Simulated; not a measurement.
## F on Ag(111): change of the work function

Aim: the work function of Ag(111) at several coverages of F (hcp site), and the dipole that each adsorbate carries.

Program: an electronic-structure code. Level of theory: plane-wave DFT, PBE, built-in PAW, in the first sound run; inputs show where later runs differ. Results are calculated unless marked as measured.

## 1. Set-up

The cell holds 4 atoms: 4 Ag. Its edges and angles: a = 2.892 Å, b = 2.892 Å, c = 25.084 Å, α = 90.0°, β = 90.0°, γ = 60.0°. Vacuum lies along c.

## 2. The clean slab

The bare slab comes first, as the zero from which every change is counted. The two lowest layers are held at bulk places and the upper ones relax. The dipole correction removes the false field that a one-sided slab makes across the periodic vacuum, so each face gets a flat vacuum level of its own.

input.yaml reads:

```yaml
crystal:
  lattice:
    - [2.8920667351, 0.0, 0.0]
    - [1.4460333675, 2.504603262, 0.0]
    - [0.0, 0.0, 25.084087803]
  atoms:
    - { symbol: Ag, position: [0.0, 0.0, 0.3587931947] }
    - { symbol: Ag, position: [0.3333333333, 0.3333333333, 0.4529310649] }
    - { symbol: Ag, position: [0.6666666667, 0.6666666667, 0.5470689351] }
    - { symbol: Ag, position: [0.0, 0.0, 0.6412068053] }
kpoints:
  mp_grid: { grid: [12, 12, 1] }
hamiltonian:
  xc: pbe
scf:
  occupations: { method: fermi_dirac, width: 0.1 }
  convergence: { dr2_threshold: 1.0e-08 }
efield:
  axis: 3
  dipole_correction: true
  ramp_position: 0.97
  ramp_width: 0.06
relax:
  f_tol: 0.02
  max_steps: 60
  constraints: [{ sites: [0, 1] }]
output:
  write_potential: true
  write_density: true
  volumetric_format: npy
```

The run is started by

```console
> dft run input.yaml --threads 8 --pin off --max-ram 12288MiB --backend cpu --events-out ev --progress --plain --runs-dir out
```

Numbers of over 12 decimals in the logs are rounded to 6 here.

What it wrote:

```text
Engine: dft, x86_64-unknown-linux-gnu
Pseudopotentials: kind: paw
Pseudopotential: Ag, paw, valence charge 19, recommended cutoff 420 eV (normal), Ag.paw
Functional definition: PBE
  parameter kappa = 0.804
  parameter beta = 0.066725
  exchange = pbe_x(kappa = kappa, mu = beta*pi^2/3)
  correlation = pbe_c(beta = beta)
Crystal: 4 atoms, lattice volume = 181.696 Å³
Basis set: ecut = 420 eV, 3551 PW (Γ), exchange–correlation on 40×40×360 points (8 copies of the dense FFT grid, shifted against one another)
Bands: 46, of which v1, the nominal top of the filled ones, is band 38 counted from 1 (37 counted from 0)
Symmetry: 6 space group operations
k-points: 19 of 144 (time reversal used)
Non-local potential: Ag, projectors of the file, l = 0: 3, l = 1: 2, l = 2: 2, l = 3: 1
PAW form: soft (Blöchl's): semilocal exchange-correlation on the pseudo side does not see the compensation charge
PAW one-centre angular grid: Ag, 590 points (default); XC on 64 Gauss nodes
Initial density: superposition of atomic densities (neutral atoms: chi_scale 0, normalization atom), corrected by the library's trained network
Initial wavefunctions: pseudopotential atomic-orbital guess
Functional: x = pbe(κ = 0.804, μ = 0.219515), c = pbe(β = 0.066725)
SCF iter   1: F=—  HF=-30361.536039 eV  |F-HF|=—  |Δ(HF+E_count)|=         —  Δρ=1.43e-3  dr2=2.13e-2  ethr=1.77e-3  p=0.000 e·Å  D=1.44e-13 V/Å  ΔV_dip=-0.00 eV  dr2_dipole=1.50e-9  V_vac-E_F(+/−)=4.39/4.39 eV  ⟨swp⟩=7.4  Hψ=3672  notcnv=0  defer=12
efield: sawtooth ramp at fractional position 0.9700 (set: `efield.ramp_position`, or a place that a band, a saddle search or an elastic batch's reference lends), width 0.0600; the density the first Hamiltonian is built on has a dipole p = 0.000 e·Å; the dipole correction subtracts the counter field D = 1.44e-13 V/Å, which shifts the + side's vacuum level by -0.00 eV against the − side's; the planar-averaged density in the ramp window peaks in size at 3.3e-6 e/Å³
preconditioner: auto → LDOS  [metal: Δε(μ)=0.132 eV  Ē_g=9.346 eV  σ=0.100 eV  W_gap=0.32  n_scr=18 (ndim 8)  ℏωp=18.3 eV  f_vac=0.583  D(μ)=0.82/eV (n_scr^D=6)  β→1.0]
SCF iter   2: F=—  HF=-30361.540475 eV  |F-HF|=—  |Δ(HF+E_count)|=   4.44e-3  Δρ=1.71e-3  dr2=1.09e-2  ethr=2.80e-5  p=-0.000 e·Å  D=-9.69e-6 V/Å  ΔV_dip=0.00 eV  dr2_dipole=2.60e-10  V_vac-E_F(+/−)=4.43/4.43 eV  ⟨swp⟩=2.2  Hψ=1740  notcnv=0  defer=25
SCF iter   3: F=—  HF=-30361.538904 eV  |F-HF|=—  |Δ(HF+E_count)|=   1.57e-3  Δρ=5.15e-4  dr2=3.96e-4  ethr=1.43e-5  p=-0.000 e·Å  D=-2.39e-6 V/Å  ΔV_dip=0.00 eV  dr2_dipole=6.20e-10  V_vac-E_F(+/−)=4.45/4.45 eV  ⟨swp⟩=2.0  Hψ=1312  notcnv=0  defer=25
SCF iter   4: F=—  HF=-30361.538835 eV  |F-HF|=—  |Δ(HF+E_count)|=   6.90e-5  Δρ=7.08e-5  dr2=1.22e-5  ethr=5.20e-7  p=-0.000 e·Å  D=-1.65e-6 V/Å  ΔV_dip=0.00 eV  dr2_dipole=2.27e-10  V_vac-E_F(+/−)=4.45/4.45 eV  ⟨swp⟩=3.2  Hψ=1672  notcnv=0  defer=25
SCF iter   5: F=—  HF=-30361.538803 eV  |F-HF|=—  |Δ(HF+E_count)|=   3.25e-5  Δρ=2.65e-5  dr2=1.77e-6  ethr=1.60e-8  p=-0.000 e·Å  D=-3.69e-8 V/Å  ΔV_dip=0.00 eV  dr2_dipole=4.27e-13  V_vac-E_F(+/−)=4.45/4.45 eV  ⟨swp⟩=2.6  Hψ=1527  notcnv=0  defer=25
SCF iter   6: F=—  HF=-30361.538866 eV  |F-HF|=—  |Δ(HF+E_count)|=   6.36e-5  Δρ=9.20e-6  dr2=1.40e-7  ethr=2.32e-9  p=0.000 e·Å  D=9.41e-8 V/Å  ΔV_dip=-0.00 eV  dr2_dipole=1.53e-13  V_vac-E_F(+/−)=4.46/4.46 eV  ⟨swp⟩=2.2  Hψ=1220  notcnv=0  defer=25
SCF iter   7: F=—  HF=-30361.538866 eV  |F-HF|=—  |Δ(HF+E_count)|=   3.55e-8  Δρ=3.14e-6  dr2=2.09e-8  ethr=1.84e-10  p=0.000 e·Å  D=3.82e-8 V/Å  ΔV_dip=-0.00 eV  dr2_dipole=7.54e-13  V_vac-E_F(+/−)=4.46/4.46 eV  ⟨swp⟩=2.4  Hψ=1593  notcnv=0  defer=25
SCF iter   8: F=-30361.538866 eV  HF=-30361.538866 eV  |F-HF|=2.67e-9  |Δ(HF+E_count)|=   5.41e-9  Δρ=6.77e-7  dr2=5.64e-10  ethr=1.32e-11  p=-0.000 e·Å  D=-4.83e-9 V/Å  ΔV_dip=0.00 eV  dr2_dipole=3.36e-14  V_vac-E_F(+/−)=4.46/4.46 eV  ⟨swp⟩=8.7  Hψ=5193  notcnv=0
SCF 1 converged in 8 iterations: F = -30361.538866 eV  dr2 = 5.64e-10
  greatest PAW one-centre occupation: 1.000 electrons in one spin orbital (limit 2), on the Ag atom at site 1 (counted from 0), in its partial waves of l = 0
relax step   1: F+E_penalty+E_count = -30361.53886649 eV  Δ(F+E_penalty+E_count) = +0.000e0 eV  max|allowed force component| = 1.394e-1 eV/Å  Δτ_max = 0.0000 Å  (8 SCF iters, accepted)
Initial density: handed on by an earlier stage of this run
Initial wavefunctions: those handed on with the density
iter 1 solved again at ethr=1.65e-5 eV; its pass at ethr=3.10e-3 eV (dr2=1.25e-2 eV) is discarded
SCF iter   1: F=—  HF=-30361.545705 eV  |F-HF|=—  |Δ(HF+E_count)|=         —  Δρ=2.56e-3  dr2=1.12e-2  ethr=1.65e-5  p=-0.000 e·Å  D=-2.52e-8 V/Å  ΔV_dip=0.00 eV  dr2_dipole=8.08e-5  V_vac-E_F(+/−)=4.45/4.45 eV  ⟨swp⟩=2.0  Hψ=3443  notcnv=0  defer=33
efield: sawtooth ramp at fractional position 0.9700 (set: `efield.ramp_position`, or a place that a band, a saddle search or an elastic batch's reference lends), width 0.0600; the density the first Hamiltonian is built on has a dipole p = -0.000 e·Å; the dipole correction subtracts the counter field D = -2.52e-8 V/Å, which shifts the + side's vacuum level by +0.00 eV against the − side's; the planar-averaged density in the ramp window peaks in size at 6.5e-7 e/Å³
preconditioner: auto → LDOS  [metal: Δε(μ)=0.209 eV  Ē_g=9.267 eV  σ=0.100 eV  W_gap=0.48  n_scr=18 (ndim 8)  ℏωp=18.3 eV  f_vac=0.579  D(μ)=0.92/eV (n_scr^D=6)  β→1.0]
SCF iter   2: F=—  HF=-30361.545720 eV  |F-HF|=—  |Δ(HF+E_count)|=   1.49e-5  Δρ=2.20e-3  dr2=1.62e-2  ethr=1.47e-5  p=0.001 e·Å  D=1.26e-3 V/Å  ΔV_dip=-0.03 eV  dr2_dipole=1.53e-3  V_vac-E_F(+/−)=4.40/4.43 eV  ⟨swp⟩=2.1  Hψ=1485  notcnv=0  defer=33
SCF iter   3: F=—  HF=-30361.542230 eV  |F-HF|=—  |Δ(HF+E_count)|=   3.49e-3  Δρ=4.16e-4  dr2=3.20e-4  ethr=1.47e-5  p=-0.002 e·Å  D=-1.87e-3 V/Å  ΔV_dip=0.05 eV  dr2_dipole=4.02e-5  V_vac-E_F(+/−)=4.49/4.44 eV  ⟨swp⟩=2.0  Hψ=1399  notcnv=0  defer=33
SCF iter   4: F=—  HF=-30361.542207 eV  |F-HF|=—  |Δ(HF+E_count)|=   2.29e-5  Δρ=2.30e-4  dr2=1.11e-4  ethr=4.21e-7  p=-0.001 e·Å  D=-1.01e-3 V/Å  ΔV_dip=0.03 eV  dr2_dipole=2.23e-7  V_vac-E_F(+/−)=4.47/4.44 eV  ⟨swp⟩=2.2  Hψ=1528  notcnv=0  defer=33
SCF iter   5: F=—  HF=-30361.542178 eV  |F-HF|=—  |Δ(HF+E_count)|=   2.85e-5  Δρ=3.25e-5  dr2=3.43e-6  ethr=1.46e-7  p=-0.001 e·Å  D=-1.14e-3 V/Å  ΔV_dip=0.03 eV  dr2_dipole=7.57e-7  V_vac-E_F(+/−)=4.47/4.44 eV  ⟨swp⟩=2.0  Hψ=1327  notcnv=0  defer=33
SCF iter   6: F=—  HF=-30361.542212 eV  |F-HF|=—  |Δ(HF+E_count)|=   3.39e-5  Δρ=1.26e-5  dr2=3.00e-7  ethr=4.51e-9  p=-0.001 e·Å  D=-1.17e-3 V/Å  ΔV_dip=0.03 eV  dr2_dipole=8.82e-9  V_vac-E_F(+/−)=4.47/4.44 eV  ⟨swp⟩=2.0  Hψ=1297  notcnv=0  defer=33
SCF iter   7: F=—  HF=-30361.542212 eV  |F-HF|=—  |Δ(HF+E_count)|=   9.45e-8  Δρ=3.85e-6  dr2=3.52e-8  ethr=3.94e-10  p=-0.001 e·Å  D=-1.17e-3 V/Å  ΔV_dip=0.03 eV  dr2_dipole=4.32e-12  V_vac-E_F(+/−)=4.47/4.44 eV  ⟨swp⟩=2.0  Hψ=1501  notcnv=0  defer=33
SCF iter   8: F=-30361.542212 eV  HF=-30361.542212 eV  |F-HF|=3.06e-9  |Δ(HF+E_count)|=   2.53e-8  Δρ=8.95e-7  dr2=1.20e-9  ethr=1.32e-11  p=-0.001 e·Å  D=-1.16e-3 V/Å  ΔV_dip=0.03 eV  dr2_dipole=2.68e-11  V_vac-E_F(+/−)=4.47/4.44 eV  ⟨swp⟩=9.0  Hψ=5307  notcnv=0
SCF 2 converged in 8 iterations: F = -30361.542212 eV  dr2 = 1.20e-9
relax step   2: F+E_penalty+E_count = -30361.54221217 eV  Δ(F+E_penalty+E_count) = -3.346e-3 eV  max|allowed force component| = 5.879e-2 eV/Å  Δτ_max = 0.1208 Å  (8 SCF iters, accepted)
SCF iter   1: F=—  HF=-30361.543987 eV  |F-HF|=—  |Δ(HF+E_count)|=         —  Δρ=9.71e-4  dr2=1.77e-3  ethr=2.01e-5  p=-0.001 e·Å  D=-1.16e-3 V/Å  ΔV_dip=0.03 eV  dr2_dipole=5.25e-5  V_vac-E_F(+/−)=4.48/4.45 eV  ⟨swp⟩=3.8  Hψ=2048  notcnv=0  defer=33
efield: sawtooth ramp at fractional position 0.9700 (set: `efield.ramp_position`, or a place that a band, a saddle search or an elastic batch's reference lends), width 0.0600; the density the first Hamiltonian is built on has a dipole p = -0.001 e·Å; the dipole correction subtracts the counter field D = -1.16e-3 V/Å, which shifts the + side's vacuum level by +0.03 eV against the − side's; the planar-averaged density in the ramp window peaks in size at 7.8e-7 e/Å³
preconditioner: auto → LDOS  [metal: Δε(μ)=0.206 eV  Ē_g=9.288 eV  σ=0.100 eV  W_gap=0.47  n_scr=18 (ndim 8)  ℏωp=18.3 eV  f_vac=0.581  D(μ)=0.89/eV (n_scr^D=6)  β→1.0]
SCF iter   2: F=—  HF=-30361.544025 eV  |F-HF|=—  |Δ(HF+E_count)|=   3.83e-5  Δρ=9.28e-4  dr2=2.53e-3  ethr=2.33e-6  p=-0.002 e·Å  D=-1.70e-3 V/Å  ΔV_dip=0.04 eV  dr2_dipole=3.84e-5  V_vac-E_F(+/−)=4.50/4.46 eV  ⟨swp⟩=2.7  Hψ=1897  notcnv=0  defer=33
SCF iter   3: F=—  HF=-30361.543455 eV  |F-HF|=—  |Δ(HF+E_count)|=   5.70e-4  Δρ=1.90e-4  dr2=6.10e-5  ethr=2.33e-6  p=-0.001 e·Å  D=-6.14e-4 V/Å  ΔV_dip=0.02 eV  dr2_dipole=4.87e-6  V_vac-E_F(+/−)=4.47/4.45 eV  ⟨swp⟩=2.0  Hψ=1396  notcnv=0  defer=33
SCF iter   4: F=—  HF=-30361.543438 eV  |F-HF|=—  |Δ(HF+E_count)|=   1.69e-5  Δρ=8.92e-5  dr2=1.40e-5  ethr=8.03e-8  p=-0.001 e·Å  D=-8.67e-4 V/Å  ΔV_dip=0.02 eV  dr2_dipole=8.64e-9  V_vac-E_F(+/−)=4.47/4.45 eV  ⟨swp⟩=2.5  Hψ=1546  notcnv=0  defer=33
SCF iter   5: F=—  HF=-30361.543433 eV  |F-HF|=—  |Δ(HF+E_count)|=   5.55e-6  Δρ=1.46e-5  dr2=9.74e-7  ethr=1.84e-8  p=-0.001 e·Å  D=-8.27e-4 V/Å  ΔV_dip=0.02 eV  dr2_dipole=2.54e-7  V_vac-E_F(+/−)=4.47/4.45 eV  ⟨swp⟩=2.0  Hψ=1332  notcnv=0  defer=33
SCF iter   6: F=—  HF=-30361.543462 eV  |F-HF|=—  |Δ(HF+E_count)|=   2.93e-5  Δρ=4.76e-6  dr2=6.35e-8  ethr=1.28e-9  p=-0.001 e·Å  D=-8.00e-4 V/Å  ΔV_dip=0.02 eV  dr2_dipole=9.79e-9  V_vac-E_F(+/−)=4.47/4.45 eV  ⟨swp⟩=2.0  Hψ=1200  notcnv=0  defer=33
SCF iter   7: F=—  HF=-30361.543462 eV  |F-HF|=—  |Δ(HF+E_count)|=   2.79e-8  Δρ=1.89e-6  dr2=1.05e-8  ethr=1.32e-11  p=-0.001 e·Å  D=-7.97e-4 V/Å  ΔV_dip=0.02 eV  dr2_dipole=1.82e-11  V_vac-E_F(+/−)=4.47/4.45 eV  ⟨swp⟩=9.1  Hψ=5613  notcnv=0
SCF iter   8: F=-30361.543462 eV  HF=-30361.543462 eV  |F-HF|=1.08e-9  |Δ(HF+E_count)|=   4.20e-9  Δρ=4.65e-7  dr2=2.72e-10  ethr=1.32e-11  p=-0.001 e·Å  D=-7.96e-4 V/Å  ΔV_dip=0.02 eV  dr2_dipole=8.07e-14  V_vac-E_F(+/−)=4.47/4.45 eV  ⟨swp⟩=8.2  Hψ=5047  notcnv=0
SCF 3 converged in 8 iterations: F = -30361.543462 eV  dr2 = 2.72e-10
relax step   3: F+E_penalty+E_count = -30361.54346218 eV  Δ(F+E_penalty+E_count) = -1.250e-3 eV  max|allowed force component| = 3.526e-3 eV/Å  Δτ_max = 0.0437 Å  (8 SCF iters, accepted)
NSCF: frozen V_eff on 19 k-points
the band table was solved once a step of the walk had ended and its energy, with any forces and stress, was formed, with the checks that follow a solve (4634 applications of the Hamiltonian). They found nothing against the state; the energy, forces and stress were not computed again (output.eigenvalues in the input reference)
SCF converged after 8 iterations
Free energy (F): -30361.543462 eV
Harris-Foulkes:  -30361.543462 eV  (|F-HF|=1.08e-9)
Internal energy: -30361.511446 eV  (E = F + TS)
E sigma→0 (E₀):  -30361.527454 eV
Entropy (-TS):   -0.032016 eV (-8.004 meV/atom)
Fermi energy:    3.774940 eV
Dipole field:    D = -0.000797 V/Å  (p = -0.000800 e·Å, saw-weighted, corrected)
Work function:   Φ+ = 4.4694 eV   Φ− = 4.4494 eV
Levels:          The Fermi level and band energies are counted from a zero that moves with the ramp; work functions are not
--- Per-component energies (eV) ---
  E_band       = -1960.547774
  E_kinetic    = 2109.099074
  E_local      = -128020.276656  (includes V_loc(G=0)·N_el)
  E_nonlocal   = 320.756908
  E_hartree    = 63107.808685
  E_xc         = -738.272181
  E_vxc        = -937.843934  (∫ρ·V_xc dr)
  E_paw        = -15609.056263  (= ΣΔE_a)
  E_vpaw       = -1647.903650  (= ΣTr[D̂ρ^β])
  E_aug_tail   = 0.001306  (compensation charges beyond the density's cutoff)
  E_efield     = 0.000000  (sawtooth field / dipole correction)
  E_vefield    = 0.001582  (∫n·V_field dr)
  E_ewald      = 48468.427680
  E_smearing   = -0.032016  (= −TS)
  E_closure    = -0.000000  (closes the sum)
  Σ components = -30361.543462   (vs F -30361.543462, Δ=0.00e0)
--- Forces (eV/Å), atoms counted from 1 ---
  atom   1  Ag    -0.00000000     0.00000000    -0.13252267
  atom   2  Ag     0.00000000    -0.00000000     0.12981902
  atom   3  Ag    -0.00000000    -0.00000000     0.00352622
  atom   4  Ag    -0.00000000    -0.00000000    -0.00082129
  max |Σ_I F_I| component: 1.27e-6 eV/Å
--- Band table (eV; the first three rows and the last of 19) ---
  k-point 0: bands = [... 34 lower, 0.3804, 0.4880, 0.4880, 0.7234, 0.7234, 2.7357, 3.9494, 7.7601, ... 4 higher]
  k-point 1: bands = [... 34 lower, 0.3192, 0.4035, 0.4876, 0.7293, 1.0045, 3.0032, 4.3438, 7.8970, ... 4 higher]
  k-point 2: bands = [... 34 lower, 0.1786, 0.4121, 0.4831, 0.7430, 1.5725, 3.6517, 5.3129, 8.3086, ... 4 higher]
  k-point 18: bands = [... 34 lower, 0.6631, 0.6714, 7.1502, 7.3285, 7.3357, 8.0731, 8.0825, 8.4313, ... 4 higher]
--- Relaxed structure (3 steps of the walk, 3 accepted, 0 SCFs on fresh bases) ---
  F+E_penalty+E_count = -30361.54346218 eV   max|allowed force component| = 3.526e-3 eV/Å
  atoms:
    - { symbol: Ag, position: [0.0, 0.0, 0.3587931947] }
    - { symbol: Ag, position: [0.333333, 0.333333, 0.452931] }
    - { symbol: Ag, position: [0.666667, 0.666667, 0.548158] }
    - { symbol: Ag, position: [2.5445412224008994e-18, -1.1400014792506116e-18, 0.644283] }
```

Run time: 4.9 s. Hardware: 8 threads of AMD EPYC 7R13 (Zen 3), shared host; peak memory 0.75 GiB.

Relaxation path:

```
step  energy less that of the first step (eV)  largest force component (eV/Å)
   1                                   0.0000                          0.1394
   2                                  -0.0033                          0.0588
   3                                  -0.0046                          0.0035
```

The run keeps the 6 symmetry operations that it works with, so distortions that break them were not tested.

The atoms that moved most (Å):

```
atom     dx     dy     dz  length
 Ag4  0.000  0.000  0.077   0.077
 Ag3  0.000  0.000  0.027   0.027
```

Final coordinates:

```xyz
4
Lattice="2.8921 0.0000 0.0000 1.4460 2.5046 0.0000 0.0000 0.0000 25.0841" Properties=species:S:1:pos:R:3
Ag    0.0000    0.0000    9.0000
Ag    1.4460    0.8349   11.3614
Ag    2.8921    1.6697   13.7500
Ag    0.0000    0.0000   16.1612
```

Numbers from this step:

```
energy at zero smearing   : -30361.5275 eV
work function, upper face : 4.469 eV
dipole along the normal   : -8.00e-4 e·Å
```

Running mean over 2.361 Å of the planar mean; the ramp of the sawtooth is left out. Electron's electrostatic potential energy less the Fermi level against z:

z (Å), electron's electrostatic potential energy less the Fermi level (eV) and a bar from the least value:
```
      3.5       4.45 ##############################
      4.0       4.45 ##############################
      4.5       4.45 ##############################
      5.0       4.44 ##############################
      5.5       4.43 ##############################
      6.0       4.38 ##############################
      6.5       4.19 #############################
      7.0       3.48 ###########################
      7.5       1.20 #####################
      8.0      -2.25 ###########
      8.5      -4.95 ###
      9.0      -5.85 #
      9.5      -6.00 
     10.0      -6.03 
     10.5      -6.04 
     11.0      -6.05 
     11.5      -6.03 
     12.0      -5.92 
     12.5      -5.85 #
     13.0      -5.89 
     13.5      -5.99 
     14.0      -5.97 
     14.5      -5.78 #
     15.0      -5.68 #
     15.5      -5.78 #
     16.0      -5.86 #
     16.5      -5.38 ##
     17.0      -3.28 ########
     17.5       0.15 ##################
     18.0       2.97 ##########################
     18.5       4.08 #############################
     19.0       4.36 ##############################
     19.5       4.44 ##############################
     20.0       4.46 ##############################
     20.5       4.47 ##############################
     21.0       4.47 ##############################
     21.5       4.47 ##############################
     22.0       4.47 ##############################
```

The relaxation took 3 steps and lowered the energy by 0.0046 eV; the largest force on the free atoms ends at 0.0035 eV/Å.

The work function of the upper face is 4.47 eV.

(Part 1 of 5 ends here.)

[Logs are printed without paths, hosts, clocks, repeated set-up lines and the standing remarks that a program may print on its own settings, such as how far it seeks lower states.]

[Hosts, paths, dates, database ids (printed as entryN), source tags and the programs' standing remarks are cut or masked in the printed files.]

[Maps of the electrostatic potential energy from the program leave out the sawtooth potential of an applied field or a dipole correction, so their vacuum need not be flat; planar profiles and work functions include it.]
